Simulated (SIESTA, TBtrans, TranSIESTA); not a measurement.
# Transport through Pb(111) with the stacking steps - + - + -, part 5 of 5

Aim: how much does the transmission of Pb(111) with the stacking steps - + - + - hang on the level of theory, and what does each level cost? The current runs along the third cell vector; the first and last atoms are layers of the leads.

SIESTA 5.4.2, TranSIESTA 5.4.2 and TBtrans 5.4.2; PBE, numerical atomic orbitals (DZP), PseudoDojo norm-conserving files converted to PSML; other levels are named step by step (the session's first sound run).

So far, transmission at the Fermi level: step 4 (T(E) at 0 V, case PBE, DZP) 1.01; step 6 (case basis SZP) 1.02; step 8 (LDA PseudoDojo norm-conserving, case functional LDA) 0.994; step 10 (case periodic cell) 1.02; step 12 (case basis SZ) 1.10.

### 16. Transmission at zero bias, case period 9.5834 Å

This step: PBE, numerical atomic orbitals (DZP), PseudoDojo norm-conserving files converted to PSML; open system by non-equilibrium Green functions (TBtrans 5.4.2).

File TBT.fdf:

```
TS.Voltage 0 eV
%block TBT.k
  14 0 0 0.0
  0 14 0 0.0
  0 0 1 0.0
%endblock TBT.k
%block TBT.Contour.line
  from -1.02 eV to 1.02 eV
  delta 0.04 eV
  method mid-rule
%endblock TBT.Contour.line
TBT.T.Bulk true
TBT.DOS.Gf true
TBT.T.Eig 0
TBT.Elecs.Eta 0.0001 eV
%include DEV.fdf
```

The run is started by

```console
$ OMP_NUM_THREADS=1 mpirun -n 2 tbtrans TBT.fdf > dzp.v0.tbt0.out
```

The log of the run:

```text
[set-up: chosen lines alone; mixer, timer, moment and ruler lines and repeats of a warning are left out throughout]
                           *  WELCOME TO TBtrans  *
reinit: Reading from file TBT.fdf
reinit: System Label: DEV
tbt: Number of transport k-points = 100
tbt: Electronic temperature (reference)             =  300.0000 K
tbt: No applied bias
tbt:           >> Electrodes <<
tbt: >> Left
tbt:   Chemical shift                               =    0.000000 eV
tbt:   Electronic temperature                       =  300.000000 K
tbt:   Electrode self-energy imaginary Eta          =  0.1000E-03 eV
tbt: >> Right
tbt:   Chemical shift                               =    0.000000 eV
tbt:   Electronic temperature                       =  300.000000 K
tbt:   Electrode self-energy imaginary Eta          =  0.1000E-03 eV
ts:              >> TBtrans contour <<
 Left principal cell is perfect!
 Right principal cell is perfect!
Region (12): [A]-device
  [ 4 -- 15 ]
  [ 1 -- 3 ]
  [ 4 -- 5 ]
  [ 16 -- 18 ]
  [ 14 -- 15 ]
Region (7): [TRI] device region
tbt: [memory] sum of electrode and sparse: 6.430 MB
tbt: Estimated file size of DEV.TBT.nc: 6.370 MB
[...]
Currents (ensure entire Fermi function window):
Left -> Right, V [V] / I [A]:  0.00000     V /  0.00000     A
Left -> Right, V [V] / P [W]:  0.00000     V /  0.00000     W
```

Run time: 35 s. Hardware: 2 MPI ranks of Intel Xeon Platinum 8375C at 2.90GHz (Ice Lake), shared host; peak memory 0.21 GiB.

The run finished; it serves as a test, and its numbers are not taken as the result.

The two runs compared:

```
                       quantity  this run  sound run  difference
transmission at the Fermi level   0.56048     1.0113      -0.451
      open channels of the lead   0.80058     1.2292      -0.429
               conductance (G₀)   0.57854     1.0087      -0.430
    conductance per area (S/m²)  4.092e14   7.134e14     -3.0e14
```

One result that differs is the transmission at the Fermi level, 0.560 against 1.01.

### 17. Summary of results

```yaml
conductance_pbe_dzp: 1.01 G₀
conductance_basis_szp: 1.01 G₀
conductance_functional_lda: 0.998 G₀
conductance_periodic_cell: 1.01 G₀
conductance_basis_sz: 1.07 G₀
```

The conductance is 1.01 G0 by PBE, DZP and spans 0.998 (functional LDA) to 1.07 G0 (basis SZ) over the 5 levels of the ladder counted here; side tests aren't counted. So the choice moves it by 7.6 %; the share of each level's own lead channels that is reflected runs from 16 to 20 %. In the case PBE, DZP the junction passes 81 % of what the lead's channels allow. Among rungs that give a conductance the cost spans 1.6 to 8.6 core-minutes on shared hosts, where costs within about 30 % count as alike and the number of cycles enters too; among the ladder's rungs the cheapest within 10 % of the conductance by PBE, DZP is basis SZ, a match at the Fermi level that need not hold over the whole curve. The geometry stands as built, unrelaxed. The transverse mesh and the energy step were not refined, so the conductance is not shown to be converged. TranSIESTA warns that the electrodes have fewer than the 20 k-points along the current that it recommends. Spin-orbit coupling is left out. Of the session's 19 records, 4 are not shown: repeated electrode runs and relaxations, cycles of the same form as earlier ones, some side tests of settings, or summaries that rest on unsound runs.

[Logs are printed without paths, hosts, clocks, repeated set-up lines and the standing remarks that a program may print on its own settings, such as how far it seeks lower states.]

[Hosts, paths, dates, database ids (printed as entryN), source tags and the programs' standing remarks are cut or masked in the printed files.]

[The hand estimate by Mott's formula is printed only where it lies within 25 % of the full integral.]
